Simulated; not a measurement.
# Calculated records

## SiGe2 (model cell, started as antifluorite): from the cell to its phonons

Symmetry: Fm-3m, No. 225, cubic system. Conventional cell: a = 6.120 Å, b = 6.120 Å, c = 6.120 Å, α = 90.00°, β = 90.00°, γ = 90.00°. Si has 8 Ge at 2.65 Å nearest. Ge has 4 Si at 2.65 Å nearest. Farther neighbours are not listed.

```xyz
3
Lattice="0.0000 3.0598 3.0598 3.0598 0.0000 3.0598 3.0598 3.0598 0.0000" Properties=species:S:1:pos:R:3 pbc="T T T"
Si    0.0000    0.0000    0.0000
Ge    1.5299    1.5299    1.5299
Ge    4.5897    4.5897    4.5897
```

```yaml
method: DFT PBEsol, scalar-relativistic, plane waves, PAW
program: unnamed code
settings_of_one_run: cutoff 420 eV, 12×12×12 k-mesh, 4×4×4 q-mesh, Methfessel-Paxton occupations, smearing width 0.2 eV
cost: 3 runs, 5.4 min in all on 8 threads of Arm Neoverse V2, shared host (the runs of this entry)
notes: The structure was built from a prototype and need not be the compound’s stable phase. The program’s warnings: phonon interpolation lacks quadrupole term and vibrations at or below zero. With no gap, or one that is small against the smearing, the frequencies hang on the k mesh and the smearing, most of all near Kohn anomalies. The starting cell was built on a prototype and not taken from a measurement, so the phase need not exist. These are harmonic frequencies at zero temperature: anharmonic shifts, linewidths and thermal expansion are left out.
space_group_within_0p01_a: Fm-3m
volume_per_atom: 19.1 Å³
electronic_character: no gap on this mesh
highest_optical_mode_at_the_zone_centre_no_lo_to_term: 233 cm⁻¹
lowest_optical_zone_centre_mode: 140 cm⁻¹
lowest_mode_on_the_q_mesh_acoustic_modes_at_gamma_apart: -47.4 cm⁻¹
highest_frequency_on_the_path_or_at_a_solved_wavevector: 233 cm⁻¹
imaginary_modes_on_the_4x4x4_q_mesh: yes
```

Modes are clearly imaginary (beyond 10i cm⁻¹) at 4 of the 8 irreducible wavevectors, most at q = (0, 0.25, -0.25) (47.4i cm⁻¹), so this structure is not a minimum of the energy. The optical modes at Γ span 140 to 233 cm⁻¹.

[Logs are printed without paths, hosts, clocks, repeated set-up lines and the standing remarks that a program may print on its own settings, such as how far it seeks lower states.]

[Hosts, paths, dates, database ids (printed as entryN), source tags and the programs' standing remarks are cut or masked in the printed files.]
